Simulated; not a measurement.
# Decaying states in the gap of SrMgH3I

A new crystal, SrMgH3I: structure, gap and complex bands. It is built by putting Mg for part of the Sr in the Sr2H3I structure of space group P-3m1, with the volume rescaled by atomic radii. The parent structure comes from the Materials Project.

Calculated with an electronic-structure code; r2SCAN DFT, plane waves, PAW files, in the first sound run; inputs show where later runs differ.

Report form: the programs' logs are mostly left out.

The structure was built from a prototype and need not be the compound's stable phase.

**1. The structure**

Symmetry: P3m1, No. 156, trigonal system. The conventional cell has a = 3.998 Å, b = 3.998 Å, c = 7.240 Å, α = 90.00°, β = 90.00°, γ = 120.00°. Nearest to Mg lie 7 H at 2.32 to 2.65 Å and 3 I at 3.28 Å. Nearest to Sr lie 7 H at 2.32 to 2.65 Å and 3 I at 3.28 Å. H has 6 H at 2.53 Å and 3 Mg at 2.65 Å and 3 Sr at 2.65 Å nearest. Nearest to H lie 3 Sr at 2.32 Å and 1 Mg at 2.33 Å. Nearest to H lie 3 Mg at 2.32 Å and 1 Sr at 2.33 Å. I has 3 Sr at 3.28 Å and 3 Mg at 3.28 Å nearest. It derives from Sr2H3I. Mg for part of the Sr in the Sr2H3I structure of space group P-3m1. Farther neighbours and most contacts between anions are not listed.

**2. Cell and atoms at rest**

The substituted atoms don't fit the parent's cell, so cell and atoms relax together. A small smearing keeps the run stable in case the gap closes on the way.

Contents of input.yaml:

```yaml
crystal:
  lattice:
    - [3.998152054, 0.0, 0.0]
    - [-1.999076027, 3.462501247, 0.0]
    - [0.0, 0.0, 7.2398671007]
  atoms:
    - { symbol: Mg, position: [0.6666666667, 0.3333333333, 0.67865529] }
    - { symbol: Sr, position: [0.3333333333, 0.6666666667, 0.32134471] }
    - { symbol: H, position: [0.0, 0.0, 0.5] }
    - { symbol: H, position: [0.6666666667, 0.3333333333, 0.3572515] }
    - { symbol: H, position: [0.3333333333, 0.6666666667, 0.6427485] }
    - { symbol: I, position: [0.0, 0.0, 0.0] }
kpoints:
  mp_grid: { grid: [6, 6, 4] }
scf:
  occupations: { method: gaussian, width: 0.03 }
hamiltonian:
  xc: r2scan
output:
  forces: true
  stress: true
relax:
  f_tol: 0.02
  max_steps: 60
  cell: {}
```

Launch:

```
$ dft run input.yaml --threads 2 --pin off --max-ram 4096MiB --backend cpu --events-out ev --progress --plain --runs-dir out
```

Elapsed: 51 s, on 2 threads of Arm Neoverse V2, shared host; peak memory 0.56 GiB; 100 s of CPU time.

Relaxation path:

```tsv
step	energy less that of the first step (eV)	largest force component (eV/Å)	pressure (GPa)	volume (Å³)
1	0.0000	0.9116	-0.04	100.23
2	-0.2400	0.7103	0.22	99.81
3	-0.2827	0.3792	-0.32	101.05
4	-0.3147	0.2279	-0.34	100.68
5	-0.3241	0.0998	0.14	100.19
6	-0.3268	0.0272	0.12	100.29
7	-0.3274	0.0140	0.08	100.43
8	-0.3275	0.0074	-0.02	100.72
9*	-0.3276	0.0073	-0.02	100.72
```

Relaxation steps marked * repeat the geometry before them on a plane-wave basis chosen anew for their cell, so energy and pressure can jump there.

Forces are held to the 6 operations that the run works with; a distortion that breaks them can't arise in this run.

```tsv
conventional cell, symmetrised	before	after	change
a (Å)	3.998	4.000	+0.0 %
b (Å)	3.998	4.000	+0.0 %
c (Å)	7.240	7.268	+0.4 %
volume (Å³/atom)	16.70	16.79	+0.5 %
```

The atoms that moved most (Å, as changes of fractional coordinates times the final cell):

```tsv
atom	dx	dy	dz	length
H4	0.000	0.000	0.325	0.325
Mg1	0.000	0.000	-0.153	0.153
I6	0.000	0.000	-0.144	0.144
H3	0.000	0.000	-0.123	0.123
H5	0.000	0.000	0.079	0.079
Sr2	0.000	0.000	0.017	0.017
```

Final coordinates:

```xyz
6
Lattice="4.0001 0.0000 0.0000 -2.0000 3.4642 0.0000 0.0000 0.0000 7.2684" Properties=species:S:1:pos:R:3 pbc="T T T"
Mg    2.0000    1.1547    4.7798
Sr    0.0000    2.3094    2.3526
H     0.0000    0.0000    3.5108
H     2.0000    1.1547    2.9212
H     0.0000    2.3094    4.7508
I     0.0000    0.0000   -0.1442
```

Numbers from this step:

* free energy: -13060.9067 eV
* Fermi energy: 7.796 eV
* pressure: -0.01839 GPa

The largest force component on a free atom ends at 0.0073 eV/Å.

**3. Band edges**

The energy window and the wavevectors of the next steps follow from the band edges, so these are searched first, off the mesh as well.

Contents of input.yaml:

```yaml
crystal:
  lattice:
    - [4.0000729212, 0.0, 0.0]
    - [-2.0000364606, 3.4641647668, 0.0]
    - [0.0, 0.0, 7.268406552]
  atoms:
    - { symbol: Mg, position: [0.6666666667, 0.3333333333, 0.657618816] }
    - { symbol: Sr, position: [0.3333333333, 0.6666666667, 0.3236735085] }
    - { symbol: H, position: [0.0, 0.0, 0.4830282832] }
    - { symbol: H, position: [0.6666666667, 0.3333333333, 0.401897748] }
    - { symbol: H, position: [0.3333333333, 0.6666666667, 0.6536275306] }
    - { symbol: I, position: [0.0, 0.0, -0.0198458863] }
kpoints:
  mp_grid: { grid: [8, 8, 4] }
  band_path: { path: [VBM, CBM], npoints: 30 }
scf:
  occupations: { method: fixed }
hamiltonian:
  xc: r2scan
output:
  eigenvalues: true
  write_potential: true
  write_density: true
  volumetric_format: npy
```

Run time: 30 s. Hardware: 2 threads; peak memory 0.53 GiB.

This step gave:

| Item | Value |
| --- | --- |
| free energy | -13060.9075 eV |
| Fermi energy | 7.467 eV |
| gap on the k-mesh | 0.7488 eV |
| gap on path | 0.6589 eV, by band count; negative where bands overlap |
| direct gap on path | 3.286 eV |
| edge places on path | 0, 1.133 1/A along the path |

Electronic bands along the path, in eV, zero at the Fermi level (highest filled level under fixed occupations); v1 is the highest filled band, c1 the lowest empty one:

```tsv
point	v4	v3	v2	v1	c1	c2	c3	c4
VBM	-3.30	-2.29	-2.29	0.00	3.29	3.35	3.35	3.79
halfway	-4.16	-3.26	-2.89	-1.89	2.04	3.09	4.24	4.86
CBM	-4.33	-4.30	-3.27	-3.13	0.66	3.89	4.70	4.83
```

The searched edges give 0.659 eV, under the 0.749 eV of the mesh, which misses an edge.

**4. Decaying states in the gap, plane (001), k-mesh 8×8×4**

This step: r2SCAN DFT, plane waves, PAW files; complex bands by layer matching along the plane's normal.

The same crystal is laid in a cell whose first two vectors span the (001) plane (indices of the standard conventional cell, whose axes can be ordered otherwise than in the bulk input). At fixed energy and wavevector in the plane the solver finds all kz, real and complex. A few wavevectors are listed, (0, 0), (0.3333, -0.3333) and (0.5, 0) in units of the plane's reciprocal vectors; the slowest state needn't be among them.

Contents of input.yaml:

```yaml
crystal:
  lattice:
    - [4.000072921, 0.0, 0.0]
    - [2.000036461, 3.464164767, 0.0]
    - [0.0, 0.0, 7.268406552]
  atoms:
    - { symbol: Mg, position: [0.3333333333, 0.3333333333, 0.657618816] }
    - { symbol: Sr, position: [0.6666666667, 0.6666666667, 0.3236735085] }
    - { symbol: H, position: [0.0, 0.0, 0.4830282832] }
    - { symbol: H, position: [0.3333333333, 0.3333333333, 0.401897748] }
    - { symbol: H, position: [0.6666666667, 0.6666666667, 0.6536275306] }
    - { symbol: I, position: [0.0, 0.0, 0.9801541137] }
kpoints:
  mp_grid: { grid: [8, 8, 4] }
scf:
  occupations: { method: fixed }
hamiltonian:
  xc: r2scan
output:
  eigenvalues: true
  transmission:
    leads: [[0, 0]]
    kpoints: [[0.0, 0.0], [0.3333, -0.3333], [0.5, 0.0]]
    e_range: [-1.0, 1.66]
    de: 0.05
```

Run time: 31 s. Hardware: 2 threads; peak memory 0.59 GiB; 49 s of CPU time.

This step gave:

```
level to which the leads are filled                       : 0.3744 eV from the Fermi level
decay constant at the filling level, zone centre          : 0.5285 Å⁻¹
decay constant at the filling level, slowest listed point : 0.1861 Å⁻¹
```

K parallel (0, 0); values up to 1.5 1/Å, a degenerate pair printed once or twice; energies at which all values exceed this have no row. Table of Im kz of the slowest decaying states by energy, zero at the highest filled level on the SCF mesh:

```tsv
energy (eV)	decay 1 (Å⁻¹)	decay 2 (Å⁻¹)	decay 3 (Å⁻¹)	decay 4 (Å⁻¹)
-1.00	0.445	0.670	0.888	0.959
-0.90	0.461	0.652	0.865	0.955
-0.80	0.478	0.632	0.841	0.950
-0.70	0.498	0.609	0.813	0.944
-0.60	0.526	0.579	0.782	0.938
-0.45	0.552	0.722	0.929	-
-0.35	0.562	0.654	0.922	-
-0.25	0.499	0.608	0.915	-
-0.15	0.427	0.599	0.908	-
-0.05	0.260	0.586	0.900	-
0.00	0.0363	0.578	0.897	-
0.05	0.342	0.569	0.893	-
0.15	0.493	0.552	0.885	-
0.25	0.538	0.570	0.876	-
0.40	0.524	0.633	0.863	-
0.50	0.517	0.658	0.854	-
0.60	0.510	0.677	0.845	-
0.70	0.504	0.691	0.835	-
0.80	0.497	0.702	0.825	-
0.90	0.490	0.710	0.815	-
1.00	0.483	0.716	0.805	-
1.10	0.476	0.720	0.794	-
1.25	0.464	0.724	0.777	-
1.35	0.456	0.726	0.766	-
1.45	0.448	0.726	0.754	-
1.55	0.439	0.726	0.742	-
1.65	0.430	0.725	0.729	-
```

K parallel (0.3333, -0.3333); values up to 1.5 1/Å, a degenerate pair printed once or twice; energies at which all values exceed this have no row. The Im kz of the slowest decaying states by energy, zero at the highest filled level on the SCF mesh:

```tsv
energy (eV)	decay 1 (Å⁻¹)	decay 2 (Å⁻¹)	decay 3 (Å⁻¹)	decay 4 (Å⁻¹)
-1.00	0.391	0.399	0.400	1.26
-0.85	0.385	0.394	0.400	1.25
-0.75	0.375	0.396	0.400	1.25
-0.60	0.357	0.399	0.400	1.24
-0.45	0.338	0.398	0.400	1.23
-0.35	0.324	0.397	0.401	1.23
-0.20	0.302	0.394	0.401	1.22
-0.05	0.276	0.390	0.401	1.21
0.00	0.267	0.389	0.401	1.21
0.05	0.257	0.387	0.400	1.21
0.20	0.225	0.382	0.399	1.20
0.30	0.200	0.378	0.398	1.19
0.45	0.154	0.372	0.396	1.17
0.60	0.0822	0.365	0.393	1.16
0.70	0.359	0.390	1.15	1.17
0.85	0.351	0.386	1.13	1.16
1.00	0.341	0.382	1.11	1.15
1.10	0.334	0.378	1.10	1.15
1.25	0.323	0.373	1.08	1.14
1.40	0.311	0.367	1.07	1.13
1.50	0.302	0.362	1.05	1.12
1.65	0.287	0.355	1.04	1.11
```

K parallel (0.5, 0); values up to 1.5 1/Å, a degenerate pair printed once or twice; energies at which all values exceed this have no row. Im kz of the slowest decaying states against energy, zero at the highest filled level on the SCF mesh:

```tsv
energy (eV)	decay 1 (Å⁻¹)	decay 2 (Å⁻¹)	decay 3 (Å⁻¹)	decay 4 (Å⁻¹)
-1.00	0.369	0.461	0.595	0.687
-0.85	0.371	0.454	0.588	0.682
-0.75	0.372	0.449	0.582	0.679
-0.60	0.371	0.441	0.574	0.673
-0.45	0.370	0.432	0.565	0.666
-0.35	0.368	0.426	0.559	0.661
-0.20	0.364	0.415	0.549	0.653
-0.05	0.359	0.404	0.539	0.644
0.00	0.357	0.401	0.535	0.640
0.05	0.355	0.397	0.531	0.637
0.20	0.348	0.384	0.520	0.627
0.30	0.342	0.375	0.512	0.620
0.45	0.332	0.360	0.500	0.608
0.60	0.321	0.343	0.487	0.596
0.70	0.312	0.331	0.478	0.588
0.85	0.298	0.311	0.464	0.574
1.00	0.280	0.288	0.450	0.559
1.10	0.267	0.271	0.440	0.549
1.25	0.240	0.243	0.424	0.533
1.40	0.198	0.211	0.408	0.516
1.50	0.160	0.182	0.397	0.504
1.65	0.103	0.380	0.485	1.48
```

At +0.35 eV, the grid energy nearest the filling level (the middle of the gap on the SCF mesh), the slowest state at the listed wavevectors decays with κ = 0.186 Å⁻¹, its amplitude falling by e over 5.4 Å. Through 1 nm of this crystal that state's transmission falls by exp(−2 × 0.186 Å⁻¹ × 10 Å) = 0.024.

**5. Decay over the two-dimensional zone**

The listed points could miss the slowest state, so one energy near mid-gap is solved on a mesh of 10×10.

Changes to input.yaml since step 4:

```diff
@@ -20,6 +20,2 @@
   eigenvalues: true
-  transmission:
-    leads: [[0, 0]]
-    kpoints: [[0.0, 0.0], [0.3333, -0.3333], [0.5, 0.0]]
-    e_range: [-1.0, 1.66]
-    de: 0.05
+  transmission: { leads: [[0, 0]], kmesh: [10, 10], e_range: [0.33, 0.34], de: 0.05 }
```

Wall time 20 s (2 threads); peak memory 0.65 GiB; 38 s of CPU time.

Numbers from this step:

```yaml
least_decay_constant_on_the_mesh: 0.2068 Å⁻¹
```

Slowest decay constant (1/Å; 0 where a channel is open) over k1 and k2. At 0.3300 eV from the Fermi level.

Ten even steps from '_' (0.207) to '@' (0.530):
```
==..__..====------==
::____::--++====++--
::..::--==######==--
====--==##%%%%##==--
====++##%%@@%%##++==
==--==##%%%%##==--==
::--==######==--::..
::--++====++--::____
====------====..__..
====::::======::::==
```
Columns: k1 (b1) from -0.5 to 0.4; rows upwards: k2 (b2) from -0.5 to 0.4.

The least value on the mesh is 0.207 Å⁻¹ at +0.33 eV. At that energy the listed points give about 0.192 Å⁻¹ by interpolation, so the mesh holds no clearly slower state.

**6. Decaying states in the gap, plane (101), k-mesh 8×8×8**

The same for the (101) plane, at (0, 0) and (-0.3333, 0.3333), to see how the decay depends on direction.

Contents of input.yaml:

```yaml
crystal:
  lattice:
    - [8.29640387, 0.0, 0.0]
    - [0.964308369, 3.882099013, 0.0]
    - [1.928616739, 1.58175008, 3.127153264]
  atoms:
    - { symbol: Mg, position: [0.342381184, 0.6666666667, 0.3242854827] }
    - { symbol: Sr, position: [0.6763264915, 0.3333333333, 0.6570068418] }
    - { symbol: H, position: [0.5169717168, 0.0, 0.4830282832] }
    - { symbol: H, position: [0.598102252, 0.6666666667, 0.0685644147] }
    - { symbol: H, position: [0.3463724694, 0.3333333333, 0.9869608639] }
    - { symbol: I, position: [0.0198458863, 0.0, 0.9801541137] }
kpoints:
  mp_grid: { grid: [8, 8, 8] }
scf:
  occupations: { method: fixed }
hamiltonian:
  xc: r2scan
output:
  eigenvalues: true
  transmission:
    leads: [[0, 0]]
    kpoints: [[0.0, 0.0], [-0.3333, 0.3333]]
    e_range: [-1.0, 1.66]
    de: 0.07
```

Elapsed: 88 s, on 2 threads; peak memory 1 GiB.

Numbers from this step:

```yaml
decay_constant_at_the_filling_level_zone_centre: 0.2431 Å⁻¹
decay_constant_at_the_filling_level_slowest_listed_point: 0.2216 Å⁻¹
```

K parallel (0, 0); values up to 1.5 1/Å, a degenerate pair printed once or twice; energies at which all values exceed this have no row. Im kz of the slowest decaying states against energy, zero at the highest filled level on the SCF mesh:

```tsv
energy (eV)	decay 1 (Å⁻¹)	decay 2 (Å⁻¹)	decay 3 (Å⁻¹)	decay 4 (Å⁻¹)
-1.00	0.267	0.541	0.579	0.583
-0.86	0.274	0.548	0.581	0.593
-0.72	0.280	0.553	0.567	0.605
-0.58	0.284	0.554	0.554	0.616
-0.44	0.287	0.542	0.554	0.626
-0.30	0.288	0.529	0.552	0.636
-0.23	0.289	0.523	0.550	0.640
-0.09	0.288	0.510	0.546	0.648
-0.02	0.0164	0.287	0.503	0.543
0.05	0.0899	0.285	0.497	0.540
0.19	0.155	0.279	0.483	0.534
0.33	0.206	0.266	0.469	0.526
0.47	0.250	0.454	0.518	0.684
0.61	0.260	0.437	0.509	0.711
0.75	0.269	0.420	0.500	0.709
0.89	0.275	0.401	0.489	0.701
0.96	0.278	0.391	0.484	0.697
1.10	0.282	0.368	0.472	0.687
1.24	0.285	0.342	0.460	0.677
1.38	0.287	0.310	0.446	0.667
1.52	0.267	0.287	0.432	0.656
1.66	0.190	0.286	0.418	0.644
```

K parallel (-0.3333, 0.3333); values up to 1.5 1/Å, a degenerate pair printed once or twice; energies at which all values exceed this have no row. Table of Im kz of the slowest decaying states by energy, zero at the highest filled level on the SCF mesh:

```tsv
energy (eV)	decay 1 (Å⁻¹)	decay 2 (Å⁻¹)	decay 3 (Å⁻¹)	decay 4 (Å⁻¹)
-1.00	0.331	0.354	0.354	0.428
-0.86	0.342	0.356	0.356	0.422
-0.79	0.346	0.357	0.418	0.418
-0.65	0.353	0.358	0.358	0.410
-0.58	0.356	0.358	0.358	0.406
-0.44	0.357	0.357	0.360	0.396
-0.37	0.357	0.357	0.361	0.391
-0.23	0.355	0.355	0.363	0.380
-0.16	0.354	0.354	0.363	0.374
-0.02	0.351	0.351	0.360	0.360
0.05	0.350	0.350	0.352	0.352
0.19	0.335	0.335	0.345	0.345
0.26	0.294	0.343	0.343	0.356
0.40	0.222	0.338	0.338	0.352
0.47	0.187	0.335	0.335	0.349
0.61	0.0931	0.328	0.328	0.341
0.68	0.324	0.324	0.337	0.397
0.82	0.316	0.316	0.327	0.400
0.89	0.312	0.312	0.321	0.400
1.03	0.301	0.301	0.308	0.400
1.10	0.296	0.296	0.300	0.400
1.24	0.281	0.283	0.283	0.398
1.31	0.270	0.275	0.275	0.396
1.45	0.243	0.258	0.258	0.393
1.52	0.226	0.248	0.248	0.390
1.66	0.176	0.223	0.224	0.385
```

At the listed wavevectors the last open channel is at -0.09 eV and the next at +0.68 eV on the grid. At +0.40 eV, the grid energy nearest the filling level (the middle of the gap on the SCF mesh), the slowest state at the listed wavevectors decays with κ = 0.222 Å⁻¹, its amplitude falling by e over 4.5 Å; the first such run, plane (001), gave 0.186 Å⁻¹.

(Part 1 of 2 ends here.)

[Logs are printed without paths, hosts, clocks, repeated set-up lines and the standing remarks that a program may print on its own settings, such as how far it seeks lower states.]

[Hosts, paths, dates, database ids (printed as entryN), source tags and the programs' standing remarks are cut or masked in the printed files.]

[New means built here by substitution; the compound itself may be known and measured.]
